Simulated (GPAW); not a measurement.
## 1T-PtSSe monolayer: dipole along the normal against field, fitted and tested on a withheld row

System: 1T-PtSSe monolayer, 1 Se, 1 Pt and 1 S in the cell. Cell as run: a = 3.660, b = 3.660, c = 18.545 Å, angles 90.0, 90.0, 120.0°, 3 atoms. From the study “Screening of a field by 1T-PtSSe monolayer”.

Method: GPAW, PAW setups; layer in a repeated cell with vacuum, relaxation of atoms and in-plane cell; induced dipole against applied field (GPAW 26.7.0). Settings shared by all rows: cutoff 400 eV. The levels nearest the Fermi level on the mesh lie 1.48 eV apart, so the slab is gapped there: the smearing puts the Fermi level inside the gap, and from either face the ionisation energy is the work function plus 0.76 eV. Both are Kohn-Sham levels on the mesh, and semilocal gaps are too small, so the affinity tends to come out too large and the ionisation energy too small. The relaxation of atoms and cell ran in a fully periodic cell without the dipole layer, so the atoms of this polar layer felt a small spurious field. The layer's cell and atoms come from the relaxation; spin-orbit coupling and temperature are left out.

The table, with one value held back:

| field (V/Å) | dipole along the normal (e·Å) |
| --- | --- |
| -0.2 | -0.1067 |
| -0.1 | -0.0769 |
| -0.05 | ? |
| 0 | -0.0469 |
| 0.05 | -0.0320 |
| 0.1 | -0.0171 |
| 0.2 | 0.0128 |
| 0.3 | 0.0428 |

Choose a law, fit it, and give the withheld dipole along the normal (field = -0.05 V/Å).

**Law.** In a weak field the induced dipole is proportional to the field, so the points should lie on a straight line whose intercept is the permanent dipole. In symbols, p = c0 + c1 F, with dipole along the normal in e·Å.

**Fit.** Least squares on 7 rows: the means are 0.05 for F and -0.032 for the value; the sums about the means are Sxx = 0.175 and Sxy = 0.05232. So c1 = Sxy/Sxx = 0.298971 and c0 = -0.032 − c1 × 0.05 = -0.046949.

| field (V/Å) | computed | fit | computed − fit |
| --- | --- | --- | --- |
| -0.2 | -0.1067 | -0.10674 | 0.00004 |
| -0.1 | -0.0769 | -0.07685 | -0.00005 |
| 0 | -0.0469 | -0.04695 | 0.00005 |
| 0.05 | -0.0320 | -0.03200 | 0.00000 |
| 0.1 | -0.0171 | -0.01705 | -0.00005 |
| 0.2 | 0.0128 | 0.01285 | -0.00005 |
| 0.3 | 0.0428 | 0.04274 | 0.00006 |

The slope, 0.299 e Å²/V, is the response of the cell; times 14.40 eV Å it is a polarisability volume α of 4.31 Å³. Over the cell's area of 11.6 Å², 4πα/A = 4.66 Å, which in a slab model is d (1 − 1/ε).

**Prediction.** At field = -0.05 V/Å the law predicts -0.06190 e·Å. The computed value is -0.0619 e·Å, within one unit of its last digit of the prediction. The row lies between fitted rows, so this is an interpolation. The miss is of the size of the rounding of the printed values.

Wall times in the study that this comes from, which may hold more runs than are used here (GPAW, whole script, PBE, PtSeS, 3 atoms, k-mesh 9×9, cutoff 400 eV): 8 runs, 24 to 89 s each, on 1 thread of Arm Neoverse V2, shared host.

[Hosts, paths, dates, database ids (printed as entryN), source tags and the programs' standing remarks are cut or masked in the printed files.]
